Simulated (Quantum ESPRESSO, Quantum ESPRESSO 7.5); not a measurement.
## bismuthene, 1 layer: a series in the field along the normal

Aim: how the results for bismuthene, 1 layer change with the field along the normal.

Calculated with Quantum ESPRESSO 7.5; plane-wave DFT, PBE, PseudoDojo fully relativistic norm-conserving pseudopotentials (geometry by pw.x at PBE-D3(BJ), GBRV ultrasoft).

## 1. The structure

The cell holds 2 atoms: 2 Bi. Its edges and angles: a = 4.340 Å, b = 4.340 Å, c = 18.740 Å, α = 90.0°, β = 90.0°, γ = 120.0°. It derives from Bi. Vacuum lies along c.

Coordinates:

```cif
data_structure
_symmetry_space_group_name_H-M 'P 1'
_symmetry_Int_Tables_number 1
_cell_length_a 4.3400
_cell_length_b 4.3400
_cell_length_c 18.7400
_cell_angle_alpha 90.000
_cell_angle_beta 90.000
_cell_angle_gamma 120.000
_cell_volume 305.69
loop_
_atom_site_label
_atom_site_type_symbol
_atom_site_fract_x
_atom_site_fract_y
_atom_site_fract_z
_atom_site_occupancy
Bi1 Bi 0.66667 0.33333 0.45358 1
Bi2 Bi 0.33333 0.66667 0.54642 1
```

Set-up: Cell and atoms are relaxed without a field with a D3(BJ) correction and then held. Sawtooth field with dipole correction, 17 Å of vacuum in the starting cell, Fermi-Dirac smearing of 0.002 Ry; bands along a path at each field. Spin-orbit coupling with fully relativistic files.

Members -0.1, 0.2 and -0.2 took the same steps and show in the table alone.

## 2. Relaxing cell and ions of the reference

What the set-up leaves free in this member is relaxed.

Input file ref.relax.in:

```
&control
  prefix = 'ref.relax'
  outdir = './out'
  pseudo_dir = './pseudo'
  nstep = 80
  forc_conv_thr = 0.0004
  calculation = 'vc-relax'
  etot_conv_thr = 1e-06
/
&system
  ibrav = 0
  nat = 2
  ntyp = 1
  ecutwfc = 50
  ecutrho = 250
  vdw_corr = 'grimme-d3'
  dftd3_version = 4
  occupations = 'smearing'
  smearing = 'fd'
  degauss = 0.004
/
&electrons
  conv_thr = 1e-09
  mixing_beta = 0.4
  electron_maxstep = 120
  mixing_mode = 'plain'
/
&ions
/
&cell
  cell_dofree = '2Dxy'
  press_conv_thr = 0.3
/
ATOMIC_SPECIES
  Bi  208.9804  bi_pbe_v1.uspp.F.UPF
CELL_PARAMETERS angstrom
  4.34000000000000 0.00000000000000 0.00000000000000
  -2.17000000000000 3.75855025242446 0.00000000000000
  0.00000000000000 0.00000000000000 18.74000000000000
ATOMIC_POSITIONS crystal
  Bi  0.666666666700 0.333333333300 0.453575240128
  Bi  0.333333333300 0.666666666700 0.546424759872
K_POINTS automatic
  6 6 1 0 0 0
```

Launch:

```sh
$ OMP_NUM_THREADS=1 mpirun -n 4 pw.x -nk 2 -in ref.relax.in > ref.relax.out
```

Output:

```text
Program PWSCF v.7.5 starts
[citation notice left out]

     Parallel version (MPI & OpenMP), running on       4 processor cores
     Number of MPI processes:                 4
     Threads/MPI process:                     1

     MPI processes distributed on     1 nodes
[...]
Current dimensions of program PWSCF are:
     Max number of different atomic species (ntypx) = 10
     Max number of k-points (npk) =  40000
     Max angular momentum in pseudopotentials (lmaxx) =  4
     Message from routine setup:
     using ibrav=0 with symmetry is DISCOURAGED, use correct ibrav instead

     K-points division:     npool     =       2
     R & G space division:  proc/nbgrp/npool/nimage =       2
     Subspace diagonalization in iterative solution of the eigenvalue problem:
     a serial algorithm will be used

     Parallelization info
     --------------------
     sticks:   dense  smooth     PW     G-vecs:    dense   smooth      PW
     Min         579     462    132                68867    49238    7569
     Max         580     463    133                68886    49249    7576
     Sum        1159     925    265               137753    98487   15145

     Using Slab Decomposition

     bravais-lattice index     =            0
     lattice parameter (alat)  =       8.2014  a.u.
     unit-cell volume          =    2062.8910 (a.u.)^3
     number of atoms/cell      =            2
     number of atomic types    =            1
     number of electrons       =        30.00
     number of Kohn-Sham states=           19
     kinetic-energy cutoff     =      50.0000  Ry
     charge density cutoff     =     250.0000  Ry
     scf convergence threshold =      1.0E-09
     mixing beta               =       0.4000
     number of iterations used =            8  plain     mixing
     energy convergence thresh.=      1.0E-06
     force convergence thresh. =      4.0E-04
     press convergence thresh. =      3.0E-01
     Exchange-correlation= SLA  PW   PBE  PBE
                           (   1   4   3   4   0   0   0)
     nstep                     =           80

     celldm(1)=   8.201411  celldm(2)=   0.000000  celldm(3)=   0.000000
     celldm(4)=   0.000000  celldm(5)=   0.000000  celldm(6)=   0.000000

     crystal axes: (cart. coord. in units of alat)
               a(1) = (   1.000000   0.000000   0.000000 )
               a(2) = (  -0.500000   0.866025   0.000000 )
               a(3) = (   0.000000   0.000000   4.317972 )

     reciprocal axes: (cart. coord. in units 2 pi/alat)
               b(1) = (  1.000000  0.577350 -0.000000 )
               b(2) = (  0.000000  1.154701  0.000000 )
               b(3) = (  0.000000 -0.000000  0.231590 )

     PseudoPot. # 1 for Bi read from file:
     ./pseudo/bi_pbe_v1.uspp.F.UPF
     Pseudo is Ultrasoft + core correction, Zval = 15.0
     Generated by new atomic code, or converted to UPF format
     Using radial grid of  899 points,  6 beta functions with:
                l(1) =   0
                l(2) =   0
                l(3) =   1
                l(4) =   1
                l(5) =   2
                l(6) =   2
     Q(r) pseudized with  6 coefficients,  rinner =    1.000   1.000   1.000
                                                       1.000   1.000

     atomic species   valence    mass     pseudopotential
     Bi               15.00   208.98040     Bi( 1.00)

     12 Sym. Ops., with inversion, found

   Cartesian axes

     site n.     atom                  positions (alat units)
         1        Bi     tau(   1) = (   0.5000000   0.2886751   1.9585253  )
         2        Bi     tau(   2) = (  -0.0000000   0.5773503   2.3594470  )

     --------------------------------------------
     DFT-D3 Dispersion Correction (3-body terms):
     --------------------------------------------
       Reference C6 values for interpolation:

         atom   Coordination number   C6
         Bi         0.000          1235.06
         Bi         0.982          1188.09
         Bi         1.966          1132.10
         Bi         2.950          1067.76

       Values used:

         atom   Coordination number  R0_AB[au]  C6      C8
         Bi         3.290            3.890   1067.85 147328.28
         Bi         3.290            3.890   1067.85 147328.28

         Molecular C6 ( Ry / a.u.^6 ) =      4271.41

     number of k points=     7  Fermi-Dirac smearing, width (Ry)=  0.0040
                       cart. coord. in units 2pi/alat
        k(    1) = (   0.0000000   0.0000000   0.0000000), wk =   0.0555556
        k(    2) = (   0.0000000   0.1924501   0.0000000), wk =   0.3333333
        k(    3) = (   0.0000000   0.3849002   0.0000000), wk =   0.3333333
        k(    4) = (   0.0000000  -0.5773503   0.0000000), wk =   0.1666667
        k(    5) = (   0.1666667   0.2886751   0.0000000), wk =   0.3333333
        k(    6) = (   0.1666667   0.4811252   0.0000000), wk =   0.6666667
        k(    7) = (   0.3333333   0.5773503   0.0000000), wk =   0.1111111

     Dense  grid:   137753 G-vectors     FFT dimensions: (  45,  45, 180)

     Smooth grid:    98487 G-vectors     FFT dimensions: (  40,  40, 160)

     Estimated max dynamical RAM per process >     161.76 MB

     Estimated total dynamical RAM >     613.39 MB

     Check: negative core charge=   -0.000002

     Initial potential from superposition of free atoms

     starting charge      27.9999, renormalised to      30.0000

     negative rho (up, down):  8.702E-02 0.000E+00
     Starting wfcs are   18 randomized atomic wfcs +    1 random wfcs

     total cpu time spent up to now is        0.8 secs

     per-process dynamical memory:    58.0 Mb

     Self-consistent Calculation

     iteration #  1     ecut=    50.00 Ry     beta= 0.40
     Davidson diagonalization with overlap
     ethr =  1.00E-02,  avg # of iterations =  8.7

     negative rho (up, down):  8.137E-02 0.000E+00

     total cpu time spent up to now is        2.1 secs

     total energy              =    -370.42867603 Ry
     estimated scf accuracy    <       1.46523756 Ry

     iteration #  2     ecut=    50.00 Ry     beta= 0.40
[...]
negative rho (up, down):  8.217E-02 0.000E+00

[...]
total energy              =    -370.52890096 Ry
     estimated scf accuracy    <       0.13107715 Ry

     iteration #  3     ecut=    50.00 Ry     beta= 0.40
[...]
negative rho (up, down):  8.351E-02 0.000E+00

[...]
total energy              =    -370.56055700 Ry
     estimated scf accuracy    <       0.00597827 Ry

[...]
number of bfgs steps    =   2

     enthalpy           old  =    -370.5622013548 Ry
     enthalpy           new  =    -370.5622705579 Ry

     CASE: enthalpy          _new < enthalpy          _old

     new trust radius        =       0.0093614375 bohr
     new conv_thr            =            3.7E-11 Ry

     new unit-cell volume =   2054.27227 a.u.^3 (   304.41174 Ang^3 )
     density =      2.27994 g/cm^3

CELL_PARAMETERS (angstrom)
   4.330924298  -0.000000000   0.000000000
  -2.165462149   3.750690464   0.000000000
   0.000000000   0.000000000  18.740000000

ATOMIC_POSITIONS (crystal)
Bi               0.6666666667        0.3333333333        0.4541106412
Bi               0.3333333333        0.6666666667        0.5458893588

[...]
NEW-OLD atomic charge density approx. for the potential
     New effective cutoffs (rho, wfc):  250.89   50.21

     Check: negative core charge=   -0.000002

     negative rho (up, down):  8.848E-02 0.000E+00

     total cpu time spent up to now is       38.7 secs

     per-process dynamical memory:    65.6 Mb

[...]
!    total energy              =    -370.56231995 Ry
[...]
Total force =     0.001783     Total SCF correction =     0.000001
[...]
number of bfgs steps    =   3
[...]
new trust radius        =       0.0074154586 bohr
[...]
!    total energy              =    -370.56234122 Ry
[...]
Total force =     0.003386     Total SCF correction =     0.000021
[...]
number of bfgs steps    =   4
[...]
new trust radius        =       0.0081570044 bohr
[...]
!    total energy              =    -370.56236570 Ry
[...]
Total force =     0.004174     Total SCF correction =     0.000003
[...]
number of bfgs steps    =   5
[...]
new trust radius        =       0.0122355066 bohr
[...]
!    total energy              =    -370.56240323 Ry
[...]
Total force =     0.004667     Total SCF correction =     0.000043
[...]
number of bfgs steps    =   6
[...]
new trust radius        =       0.0183532600 bohr
[...]
!    total energy              =    -370.56245546 Ry
[...]
Total force =     0.004417     Total SCF correction =     0.000054
[...]
number of bfgs steps    =   7
[...]
new trust radius        =       0.0275298899 bohr
[...]
!    total energy              =    -370.56250938 Ry
[...]
Total force =     0.003121     Total SCF correction =     0.000007
[...]
number of bfgs steps    =   8
[...]
new trust radius        =       0.0129630943 bohr
[...]
!    total energy              =    -370.56252451 Ry
[...]
Total force =     0.001271     Total SCF correction =     0.000003
[...]
number of bfgs steps    =   9
[...]
new trust radius        =       0.0018562757 bohr
[...]
!    total energy              =    -370.56252687 Ry
[...]
Total force =     0.000378     Total SCF correction =     0.000001
[...]
number of bfgs steps    =  10
[...]
new trust radius        =       0.0021297139 bohr
[...]
!    total energy              =    -370.56252728 Ry
[...]
Total force =     0.000002     Total SCF correction =     0.000006
[...]
Self-consistent Calculation

     iteration #  1     ecut=    50.00 Ry     beta= 0.40
     Davidson diagonalization with overlap
     c_bands:  2 eigenvalues not converged
     c_bands:  2 eigenvalues not converged
     c_bands:  2 eigenvalues not converged
     c_bands:  1 eigenvalues not converged
     ethr =  1.00E-06,  avg # of iterations = 20.0

     negative rho (up, down):  8.096E-02 0.000E+00

     total cpu time spent up to now is      132.7 secs

     total energy              =    -370.34878452 Ry
     estimated scf accuracy    <       1.62450708 Ry

[...]
iteration # 14     ecut=    50.00 Ry     beta= 0.40
[...]
negative rho (up, down):  8.500E-02 0.000E+00

[...]
End of self-consistent calculation

          k = 0.0000 0.0000 0.0000 ( 11989 PWs)   bands (ev):

   -23.5074 -23.5074 -23.3747 -23.3747 -23.3556 -23.1939 -23.1939 -23.1760
   -23.0766 -23.0766 -13.3213  -9.3375  -1.7447  -0.7986  -0.7986  -0.2377
     1.7580   2.5990   2.7913

          k = 0.0000 0.1947 0.0000 ( 11998 PWs)   bands (ev):

   -23.5036 -23.4847 -23.3753 -23.3599 -23.3443 -23.2035 -23.1977 -23.1796
   -23.1068 -23.0781 -13.0681  -9.4325  -2.5758  -1.6892  -1.3115   0.4208
     1.6398   2.1428   2.9391

          k = 0.0000 0.3893 0.0000 ( 12068 PWs)   bands (ev):

   -23.4961 -23.4241 -23.3796 -23.3216 -23.3086 -23.2312 -23.2201 -23.1914
   -23.1729 -23.0812 -12.3785  -9.8870  -3.7930  -2.1036  -2.0076   0.0830
     1.8179   2.3770   3.7427

          k =-0.0000-0.5840 0.0000 ( 12070 PWs)   bands (ev):

   -23.4923 -23.3893 -23.3616 -23.2782 -23.2692 -23.2688 -23.2549 -23.2487
   -23.1774 -23.0827 -11.7633 -10.4429  -4.0294  -2.6131  -2.2788   0.5329
     1.2588   2.3629   3.9191

          k = 0.1686 0.2920 0.0000 ( 12039 PWs)   bands (ev):

   -23.4980 -23.4422 -23.3671 -23.3543 -23.3105 -23.2291 -23.2001 -23.1870
   -23.1580 -23.0820 -12.5903  -9.7138  -3.3424  -2.6450  -1.7008   0.8575
     1.4634   2.2763   3.6328

          k = 0.1686 0.4866 0.0000 ( 12043 PWs)   bands (ev):

   -23.4924 -23.3772 -23.3621 -23.3218 -23.2737 -23.2620 -23.2396 -23.2204
   -23.1874 -23.0868 -11.8052 -10.3669  -3.8780  -3.0906  -2.3319   0.9322
     1.5111   2.0696   4.4038

[...]
the Fermi energy is    -0.4996 ev

!    total energy              =    -370.56254548 Ry
     estimated scf accuracy    <          2.8E-12 Ry
     smearing contrib. (-TS)   =      -0.00002262 Ry
     internal energy E=F+TS    =    -370.56252286 Ry

     The total energy is F=E-TS. E is the sum of the following terms:
     one-electron contribution =    -888.84954613 Ry
     hartree contribution      =     451.16005726 Ry
     xc contribution           =    -129.19958525 Ry
     ewald contribution        =     196.35951227 Ry
     DFT-D3 Dispersion         =      -0.03296100 Ry

     convergence has been achieved in  14 iterations

     negative rho (up, down):  8.500E-02 0.000E+00

     Forces acting on atoms (cartesian axes, Ry/au):

     atom    1 type  1   force =     0.00000000    0.00000000   -0.00001281
     atom    2 type  1   force =    -0.00000000   -0.00000000    0.00001281

     Total force =     0.000018     Total SCF correction =     0.000011
     SCF correction compared to forces is large: reduce conv_thr to get better values

     Computing stress (Cartesian axis) and pressure

     negative rho (up, down):  8.500E-02 0.000E+00
          total   stress  (Ry/bohr**3)                   (kbar)     P=        0.03
   0.00000027   0.00000000   0.00000000            0.04        0.00        0.00
   0.00000000   0.00000027   0.00000000            0.00        0.04        0.00
   0.00000000   0.00000000   0.00000004            0.00        0.00        0.01

[...]
=------------------------------------------------------------------------------=
   JOB DONE.
=------------------------------------------------------------------------------=
```

Elapsed: 2.5 min, on 4 MPI ranks of Arm Neoverse V1, shared host; peak memory 0.76 GiB; 10 min of CPU time.

Relaxation path:

```
step  energy less that of the first step (eV)  largest force (eV/Å)  volume (Å³)
   1                                   0.0000                0.1459       305.69
   2                                  -0.0011                0.0941       305.43
   3                                  -0.0021                0.0379       305.04
   4                                  -0.0027                0.0324       304.41
   5                                  -0.0030                0.0616       303.91
   6                                  -0.0034                0.0759       303.37
   7                                  -0.0039                0.0848       302.55
   8                                  -0.0046                0.0803       301.32
   9                                  -0.0053                0.0567       299.48
  10                                  -0.0055                0.0231       298.62
  11                                  -0.0055                0.0069       298.65
  12                                  -0.0056                0.0000       298.80
  13                                  -0.0058                0.0003       298.80
```

```
cell as run  before  after  change
      a (Å)   4.340  4.291  -1.1 %
      b (Å)   4.340  4.291  -1.1 %
```

The relaxed structure:

```
Bi
1.0
     4.29078    0.00000    0.00000
    -2.14539    3.71593    0.00000
     0.00000    0.00000   18.74000
Bi
2
Direct
  0.66667 0.33333 0.45358
  0.33333 0.66667 0.54642
```

 The last row is no step: it is a fresh SCF in the final cell with a new plane-wave basis, -0 meV from the row before.

Numbers from this step:

| Property | Result |
| --- | --- |
| free energy | -5041.7603 eV |
| energy at zero smearing | -5041.7601 eV |
| Fermi energy | -0.4996 eV |

(Part 1 of 4 ends here.)

[Logs are printed without paths, hosts, clocks, repeated set-up lines and the standing remarks that a program may print on its own settings, such as how far it seeks lower states.]

[Hosts, paths, dates, database ids (printed as entryN), source tags and the programs' standing remarks are cut or masked in the printed files.]

[Maps of the electrostatic potential energy from the unnamed code leave out the sawtooth potential of an applied field or a dipole correction, so their vacuum need not be flat; planar profiles and work functions include it.]
